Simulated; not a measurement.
# Band gap of Ga3As2P (zincblende [001] superlattice) from density functionals to GW

What gap does each level of theory give for Ga3As2P (zincblende [001] superlattice), and in what time?

Method: density functionals, hybrids and G0W0, plane waves, PAW.

## 1. The starting structure

The cell holds 12 atoms: 6 Ga, 4 As and 2 P. Cell: a = 3.953 Å, b = 3.953 Å, c = 16.719 Å, α = 90.0°, β = 90.0°, γ = 90.0°. It derives from GaAs. Regions: GaAs, 8 atoms (4 Ga and 4 As); GaP, 4 atoms (2 Ga and 2 P). The structure's axis is c.

The structure was relaxed with PBEsol. The runs that relaxed it are not among those shown.

The logs state that the PAW files were generated under PBE.

## 2. PBEsol on the 6×6×2 mesh

Levels along a band path and on the mesh show where this functional puts the band edges.

This step: DFT, PBEsol, plane waves, PAW; PAW set soft_1.

input.yaml reads:

```yaml
crystal:
  lattice:
    - [3.9526667531, 0.0, 0.0]
    - [0.0, 3.9526667531, 0.0]
    - [0.0, 0.0, 16.7187632196]
  atoms:
    - { symbol: Ga, position: [0.0, 0.0, 0.0395351084] }
    - { symbol: As, position: [0.5, 0.0, 0.1249220021] }
    - { symbol: Ga, position: [0.5, 0.5, 0.2101910291] }
    - { symbol: As, position: [0.0, 0.5, 0.2956087313] }
    - { symbol: Ga, position: [0.0, 0.0, 0.381024283] }
    - { symbol: As, position: [0.5, 0.0, 0.4664398346] }
    - { symbol: Ga, position: [0.5, 0.5, 0.5518575369] }
    - { symbol: As, position: [0.0, 0.5, 0.6371265638] }
    - { symbol: Ga, position: [0.0, 0.0, 0.7225134575] }
    - { symbol: P, position: [0.5, 0.0, 0.8017342396] }
    - { symbol: Ga, position: [0.5, 0.5, 0.881024283] }
    - { symbol: P, position: [0.0, 0.5, 0.9603143264] }
kpoints:
  mp_grid: { grid: [6, 6, 2] }
  band_path:
    path:
      - [[0.0, 0.0, 0.0], [0.0, 0.5, 0.0], [0.5, 0.5, 0.0], [0.0, 0.0, 0.0], [0.0, 0.0, 0.5], [0.0, 0.5, 0.5], [0.5, 0.5, 0.5], [0.0, 0.0, 0.5]]
      - [[0.0, 0.5, 0.0], [0.0, 0.5, 0.5]]
      - [[0.5, 0.5, 0.0], [0.5, 0.5, 0.5]]
    npoints: 10
hamiltonian:
  xc: pbesol
  pseudopotentials: { kind: paw, paw: { folder: soft_1 }, xc_functional: pbe }
scf:
  occupations: { method: fermi_dirac, width: 0.02 }
  n_extra_bands: 8
output:
  eigenvalues: true
  write_density: true
  write_potential: true
  elf: true
  volumetric_format: npy
```

Launch:

```sh
$ dft run input.yaml --threads 2 --pin off --max-ram 73728MiB --backend cuda --events-out ev --progress --plain --runs-dir out --devices 1 --max-vram 13GiB
```

Numbers of over 12 decimals in the logs are rounded to 6 here.

What it wrote:

```text
scf.n_extra_bands = 8 over 74 filled bands (N_el = 148.0): the run solves 82 bands
GPUs: using 1 of 1 available (devices: 1).
Engine: dft, x86_64-unknown-linux-gnu
Pseudopotentials: kind: paw
Pseudopotential: Ga, paw, valence charge 13, recommended cutoff 420 eV (normal), soft_1/Ga.paw
Pseudopotential: As, paw, valence charge 15, recommended cutoff 420 eV (normal), soft_1/As.paw
Pseudopotential: P, paw, valence charge 5, recommended cutoff 420 eV (normal), soft_1/P.paw
Functional definition: PBEsol
  exchange = pbesol_x
  correlation = pbesol_c
device memory: the entry about to start is reckoned to put 4.3 GiB on a device that reports 28.4 GiB free (of which the cap on the GPU budget leaves the run 13.0 GiB)
GPU FFT provider: cuFFT
GPU libraries: cuBLAS 13.8.2, cuFFT 12.4.0, cuSOLVER 12.3.4
Crystal: 12 atoms, lattice volume = 261.207 Å³
Basis set: ecut = 420 eV, 5143 PW (Γ)
Bands: 82, of which v1, the nominal top of the filled ones, is band 74 counted from 1 (73 counted from 0)
Symmetry: 8 space group operations
Space group: P-4m2 (ITA 115), of the structure as read, at distance tolerance 6.4e-5 Å
k-points: 20 of 72
Non-local potential: Ga, projectors of the file, l = 0: 2, l = 1: 2, l = 2: 3, l = 3: 1
Non-local potential: As, projectors of the file, l = 0: 2, l = 1: 2, l = 2: 3, l = 3: 1
Non-local potential: P, projectors of the file, l = 0: 2, l = 1: 2, l = 2: 1
PAW form: soft (Blöchl's): semilocal exchange-correlation on the pseudo side does not see the compensation charge
PAW frozen core: Ga, regenerated for the run's functional, and the local potential with it (the file was generated under x = pbe(κ = 0.804, μ = 0.219515), c = pbe(β = 0.066725))
PAW frozen core: As, regenerated for the run's functional, and the local potential with it (the file was generated under x = pbe(κ = 0.804, μ = 0.219515), c = pbe(β = 0.066725))
PAW frozen core: P, regenerated for the run's functional, and the local potential with it (the file was generated under x = pbe(κ = 0.804, μ = 0.219515), c = pbe(β = 0.066725))
PAW one-centre angular grid: Ga, 590 points (default); XC on 64 Gauss nodes
PAW one-centre angular grid: As, 590 points (default); XC on 64 Gauss nodes
PAW one-centre angular grid: P, 110 points (default); XC on 64 Gauss nodes
Initial density: superposition of atomic densities (chi_scale 0.1, normalization cell, long waves kept (reshape's long-wave potential 0.59 eV rms))
Initial wavefunctions: pseudopotential atomic-orbital guess
GPU buffer pool allocated for 87480 grid points (all kernels)
GPU transforms: local potential and band sums: pruned to the plane-wave sphere, on 27×27×120
Functional: x = pbesol(κ = 0.804, μ = 0.123457), c = pbesol(β = 0.046)
SCF iter   1: F=—  HF=-43196.630377 eV  |F-HF|=—  |Δ(HF+E_count)|=         —  Δρ=4.44e-2  dr2=6.23e0  ethr=3.10e-3  ⟨swp⟩=6.8  Hψ=6494  notcnv=0
preconditioner: auto → Resta (q_TF=auto, 2.482 Å⁻¹)  ε∞=4.2  [insulator: Δε(μ)=0.299 eV  Ē_g=13.282 eV  σ=0.020 eV  W_gap=1.00  n_scr=76 (ndim 8)  ℏωp=23.9 eV  f_vac=0.000  D(μ)=0.00/eV (n_scr^D=0)  ε∞_Penn≈4.2]
SCF iter   2: F=—  HF=-43195.740871 eV  |F-HF|=—  |Δ(HF+E_count)|=   8.90e-1  Δρ=2.48e-2  dr2=1.12e0  ethr=3.10e-3  ⟨swp⟩=2.5  Hψ=2123  notcnv=0  defer=48
SCF iter   3: F=—  HF=-43195.524847 eV  |F-HF|=—  |Δ(HF+E_count)|=   2.16e-1  Δρ=9.64e-3  dr2=2.73e-1  ethr=7.54e-4  ⟨swp⟩=2.4  Hψ=2097  notcnv=0  defer=57
SCF iter   4: F=—  HF=-43195.480758 eV  |F-HF|=—  |Δ(HF+E_count)|=   4.41e-2  Δρ=2.14e-3  dr2=1.37e-2  ethr=1.85e-4  ⟨swp⟩=3.1  Hψ=2601  notcnv=0  defer=59
SCF iter   5: F=—  HF=-43195.480608 eV  |F-HF|=—  |Δ(HF+E_count)|=   1.50e-4  Δρ=1.12e-3  dr2=3.28e-3  ethr=9.24e-6  ⟨swp⟩=2.8  Hψ=3111  notcnv=0  defer=59
SCF iter   6: F=—  HF=-43195.480135 eV  |F-HF|=—  |Δ(HF+E_count)|=   4.73e-4  Δρ=4.08e-4  dr2=6.65e-4  ethr=2.22e-6  ⟨swp⟩=2.0  Hψ=2759  notcnv=0  defer=59
SCF iter   7: F=—  HF=-43195.480357 eV  |F-HF|=—  |Δ(HF+E_count)|=   2.23e-4  Δρ=1.13e-4  dr2=5.50e-5  ethr=4.49e-7  ⟨swp⟩=2.0  Hψ=3061  notcnv=0  defer=59
SCF iter   8: F=—  HF=-43195.480863 eV  |F-HF|=—  |Δ(HF+E_count)|=   5.06e-4  Δρ=4.32e-5  dr2=4.23e-6  ethr=3.71e-8  ⟨swp⟩=2.0  Hψ=3102  notcnv=0  defer=59
SCF iter   9: F=—  HF=-43195.480873 eV  |F-HF|=—  |Δ(HF+E_count)|=   9.82e-6  Δρ=1.02e-5  dr2=2.47e-7  ethr=2.86e-9  ⟨swp⟩=2.0  Hψ=3061  notcnv=0  defer=59
SCF iter  10: F=—  HF=-43195.480873 eV  |F-HF|=—  |Δ(HF+E_count)|=   3.75e-7  Δρ=4.84e-6  dr2=5.00e-8  ethr=6.76e-11  ⟨swp⟩=11.3  Hψ=6791  notcnv=0
SCF iter  11: F=-43195.480873 eV  HF=-43195.480873 eV  |F-HF|=4.79e-9  |Δ(HF+E_count)|=   5.46e-8  Δρ=1.72e-6  dr2=6.10e-9  ethr=3.38e-11  ⟨swp⟩=3.6  Hψ=4667  notcnv=0
SCF 1 converged in 11 iterations: F = -43195.480873 eV  dr2 = 6.10e-9
[...]
device memory: the entry about to start is reckoned to put 3.6 GiB on a device that reports 28.2 GiB free (of which the cap on the GPU budget leaves the run 13.0 GiB)
NSCF: frozen V_eff on 93 k-points
SCF converged after 11 iterations
Free energy (F): -43195.480873 eV
Harris-Foulkes:  -43195.480873 eV  (|F-HF|=4.79e-9)
Internal energy: -43195.480873 eV  (E = F + TS)
E sigma→0 (E₀):  -43195.480873 eV
Fermi energy:    8.018432 eV
--- Per-component energies (eV) ---
  E_band       = -1416.121502
  E_kinetic    = 1200.937412
  E_local      = -20136.686684  (includes V_loc(G=0)·N_el)
  E_nonlocal   = -2054.709169
  E_hartree    = 11620.489955
  E_xc         = -801.859731
  E_vxc        = -754.264521  (∫ρ·V_xc dr)
  E_paw        = -20684.200019  (= ΣΔE_a)
  E_vpaw       = -2912.380584  (= ΣTr[D̂ρ^β])
  E_aug_tail   = -0.001227  (compensation charges beyond the density's cutoff)
  E_ewald      = -12348.587199
  E_core_change = 9.135788  (= ΣΔE_core)
  E_smearing   = -0.000000  (= −TS)
  E_closure    = 0.000000  (closes the sum)
  Σ components = -43195.480873   (vs F -43195.480873, Δ=0.00e0)
--- Band table (eV; the first three rows and the last of 20) ---
  k-point 0: bands = [... 70 lower, 6.6390, 7.5626, 7.5993, 7.5993, 8.4220, 8.8130, 8.8721, 9.1601, ... 4 higher]
  k-point 1: bands = [... 70 lower, 7.1257, 7.1257, 7.3695, 7.3695, 8.7662, 8.8555, 9.3466, 9.4082, ... 4 higher]
  k-point 2: bands = [... 70 lower, 6.6996, 6.7171, 6.8781, 7.4928, 9.1371, 9.5911, 9.7050, 9.7111, ... 4 higher]
  k-point 19: bands = [... 70 lower, 4.6266, 4.6551, 4.7039, 4.7039, 9.4356, 9.4356, 9.5872, 9.5872, ... 4 higher]
```

Elapsed: 11 s, on 1 × NVIDIA H100 80GB HBM3 (shared by 6 runs) with 2 threads of AMD EPYC 7R13 (Zen 3), shared host; peak memory 1.1 GiB.

Numbers from this step:

```
filled bands         : 74
gap                  : 0.8228 eV
valence top at       : Γ
conduction bottom at : Γ
least direct gap     : 0.8228 eV
```

Over mesh and path the gap is 0.823 eV, direct, at k = Γ.

## 3. PBEsol+SOC on the 6×6×2 mesh

This run has two-component orbitals with spin-orbit coupling.

This step: DFT, PBEsol with spin-orbit coupling, plane waves, PAW; PAW set soft_1.

Changes to input.yaml since step 2:

```diff
@@ -22,17 +22,19 @@
     path:
-      - [[0.0, 0.0, 0.0], [0.0, 0.5, 0.0], [0.5, 0.5, 0.0], [0.0, 0.0, 0.0], [0.0, 0.0, 0.5], [0.0, 0.5, 0.5], [0.5, 0.5, 0.5], [0.0, 0.0, 0.5]]
-      - [[0.0, 0.5, 0.0], [0.0, 0.5, 0.5]]
-      - [[0.5, 0.5, 0.0], [0.5, 0.5, 0.5]]
-    npoints: 10
+      - [0.0, 0.0, 0.0]
+      - [0.0, 0.5, 0.0]
+      - [0.5, 0.5, 0.0]
+      - [0.0, 0.0, 0.5]
+      - [0.0, 0.5, 0.5]
+      - [0.5, 0.5, 0.5]
+    npoints: 1
 hamiltonian:
   xc: pbesol
-  pseudopotentials: { kind: paw, paw: { folder: soft_1 }, xc_functional: pbe }
+  pseudopotentials: { kind: paw_fr, paw: { folder: soft_1 }, xc_functional: pbe }
 scf:
   occupations: { method: fermi_dirac, width: 0.02 }
-  n_extra_bands: 8
+  n_extra_bands: 16
+magnetization:
+  noncollinear: true
+  spin_orbit: true
 output:
   eigenvalues: true
-  write_density: true
-  write_potential: true
-  elf: true
-  volumetric_format: npy
```

What it wrote:

```text
[...]
GPUs: using 1 of 1 available (devices: 1).
[...]
non-collinear run that drives no moment, with spin-orbit: no starting moment large enough to seed its density (crystal.atoms[].spin), no starting occupations that ask for one, no magnetisation constraint and no magnetic field, so the semilocal B_xc is pinned to zero
[...]
GPU FFT provider: cuFFT
GPU libraries: cuBLAS 13.8.2, cuFFT 12.4.0, cuSOLVER 12.3.4
Crystal: 12 atoms, lattice volume = 261.207 Å³
Basis set: ecut = 420 eV, 5143 PW (Γ)
Bands: 164, of which v1, the nominal top of the filled ones, is band 148 counted from 1 (147 counted from 0)
Symmetry: 8 space group operations + 8 with time reversal
[...]
k-points: 20 of 72
Projection manifold: j_resolved (fully-relativistic pseudo-atomic orbitals)
[...]
GPU buffer pool allocated for 87480 grid points (all kernels)
[...]
site 7: m = (+0.0000, +0.0000, +0.0000) μB, |m| = 0.0000 μB  (R = 1.01 Å)
  site 8: m = (+0.0000, +0.0000, +0.0000) μB, |m| = 0.0000 μB  (R = 0.98 Å)
  site 9: m = (+0.0000, +0.0000, +0.0000) μB, |m| = 0.0000 μB  (R = 0.98 Å)
  site 10: m = (+0.0000, +0.0000, +0.0000) μB, |m| = 0.0000 μB  (R = 0.98 Å)
  site 11: m = (+0.0000, +0.0000, +0.0000) μB, |m| = 0.0000 μB  (R = 0.98 Å)
Free energy (F): -43196.426210 eV
[...]
Internal energy: -43196.426210 eV  (E = F + TS)
E sigma→0 (E₀):  -43196.426210 eV
Fermi energy:    8.059539 eV
[...]
--- Band table (eV; the first three rows and the last of 20) ---
  k-point 0: bands = [... 144 lower, 7.6602, 7.6602, 7.6922, 7.6922, 8.4232, 8.4232, 8.8127, 8.8127, ... 12 higher]
  k-point 1: bands = [... 144 lower, 7.2875, 7.2875, 7.4587, 7.4587, 8.7660, 8.7660, 8.8550, 8.8550, ... 12 higher]
  k-point 2: bands = [... 144 lower, 6.8637, 6.8794, 7.5019, 7.5035, 9.1364, 9.1368, 9.5880, 9.5923, ... 12 higher]
  k-point 19: bands = [... 144 lower, 4.7133, 4.7133, 4.7258, 4.7258, 9.4222, 9.4222, 9.4478, 9.4478, ... 12 higher]
[key lines of the parts left out:]
SCF converged after 11 iterations
Magnetization: |M| = 0.0000 μB,  M = (+0.0000, +0.0000, +0.0000) μB
```

The job ended after 12 s (1 × NVIDIA H100 80GB HBM3 (shared by 6 runs) with 2 threads; peak memory 1.2 GiB; 15 s of CPU time).

This step gave:

| Item | Value |
| --- | --- |
| gap | 0.7309 eV |
| valence top at | Γ |
| conduction bottom at | Γ |
| least direct gap | 0.7309 eV |

Over mesh and listed points the gap is 0.731 eV, direct, at k = Γ. PBEsol+SOC against PBEsol: 0.731 − 0.823 = −0.092 eV, with the same mesh, set of files (read in its fully relativistic form for the spin-orbit run) and cutoff, and both edges at the same k points. The spin-orbit run sees mesh and listed points alone, so its gap is an upper bound: the coupling can move an edge off these points, the more so as this crystal has no centre of inversion, and the change over the zone, its sign included where it is small, is not known.

## 4. HSE06 on the 4×4×2 mesh

HSE06 mixes in a quarter of exact exchange at short range.

This step: DFT, HSE06, plane waves, PAW; PAW set soft_1.

Changes to input.yaml since step 3:

```diff
@@ -19,3 +19,3 @@
 kpoints:
-  mp_grid: { grid: [6, 6, 2] }
+  mp_grid: { grid: [4, 4, 2] }
   band_path:
@@ -30,11 +30,12 @@
 hamiltonian:
-  xc: pbesol
-  pseudopotentials: { kind: paw_fr, paw: { folder: soft_1 }, xc_functional: pbe }
+  xc: hse06
+  pseudopotentials: { kind: paw, paw: { folder: soft_1 } }
 scf:
-  occupations: { method: fermi_dirac, width: 0.02 }
-  n_extra_bands: 16
-magnetization:
-  noncollinear: true
-  spin_orbit: true
+  occupations: { method: fixed }
+  n_extra_bands: 8
 output:
   eigenvalues: true
+  write_density: true
+  write_potential: true
+  elf: true
+  volumetric_format: npy
```

What it wrote:

```text
[...]
GPUs: using 1 of 1 available (devices: 1).
[...]
davidson cushion auto → on  (no smearing: the cushion is to keep the highest requested band from converging to the state above it; pin scf.eigensolver.cushion to override)
[...]
GPU FFT provider: cuFFT
GPU libraries: cuBLAS 13.8.2, cuFFT 12.4.0, cuSOLVER 12.3.4
Crystal: 12 atoms, lattice volume = 261.207 Å³
Basis set: ecut = 420 eV, 5143 PW (Γ)
[...]
E sigma→0 (E₀):  -43647.328902 eV
Fermi energy:    7.305756 eV
[...]
--- Band table (eV; the first three rows and the last of 12) ---
  k-point 0: bands = [... 70 lower, 6.2931, 7.2853, 7.3058, 7.3058, 9.1252, 9.3133, 9.3151, 9.6341, ... 4 higher]
  k-point 1: bands = [... 70 lower, 6.7969, 6.7969, 7.0787, 7.0787, 9.2471, 9.3004, 9.8990, 9.9184, ... 4 higher]
  k-point 2: bands = [... 70 lower, 6.3977, 6.4164, 6.4556, 7.0348, 9.7678, 9.8457, 9.9676, 10.4495, ... 4 higher]
  k-point 11: bands = [... 70 lower, 4.1192, 4.1558, 4.2164, 4.2164, 9.8882, 9.8882, 10.0402, 10.0402, ... 4 higher]
[key lines of the parts left out:]
Free energy (F): -43647.328902 eV
```

Run time: 65 s. Hardware: 1 × NVIDIA H100 80GB HBM3 (shared by 6 runs) with 2 threads; peak memory 2 GiB; 1.7 min of CPU time.

Numbers from this step:

```yaml
gap: 1.819 eV
valence_top_at: Γ
conduction_bottom_at: Γ
least_direct_gap: 1.819 eV
exact_exchange_fraction: 0.25
```

Over mesh and listed points the gap is 1.819 eV, direct, at k = Γ. HSE06 against PBEsol: 1.819 − 0.823 = +0.996 eV. The runs also differ in mesh (6×6×2 and 4×4×2), so how much of this comes from the functional alone is not known. The program's warnings for this run: metallic iterate.

(Part 1 of 2 ends here.)

[Paths, hosts, dates, memory and timing lines, banners, echoed tables and standing remarks are left out of the program output.]

[Logs are printed without paths, hosts, clocks, repeated set-up lines and the standing remarks that a program may print on its own settings, such as how far it seeks lower states.]

[Runs of the session that timed out or met a known fault of the program may be left out.]

[Cells called generated may have been cut or substituted from an entry of the Crystallography Open Database or the Materials Project.]

[Hosts, paths, dates, database ids (printed as entryN), source tags and the programs' standing remarks are cut or masked in the printed files.]

[Where an RPA ε∞ is given, it is that of the G0W0 mesh and is not shown converged in it. Names of k-points follow the symmetry that the program found, which can be lower than the space group named. Band edges on a path are those of the sampled points; other points can move an edge, and change direct to indirect where valleys lie close.]

[Hybrid gaps are those of their k-mesh and are not shown converged in it.]
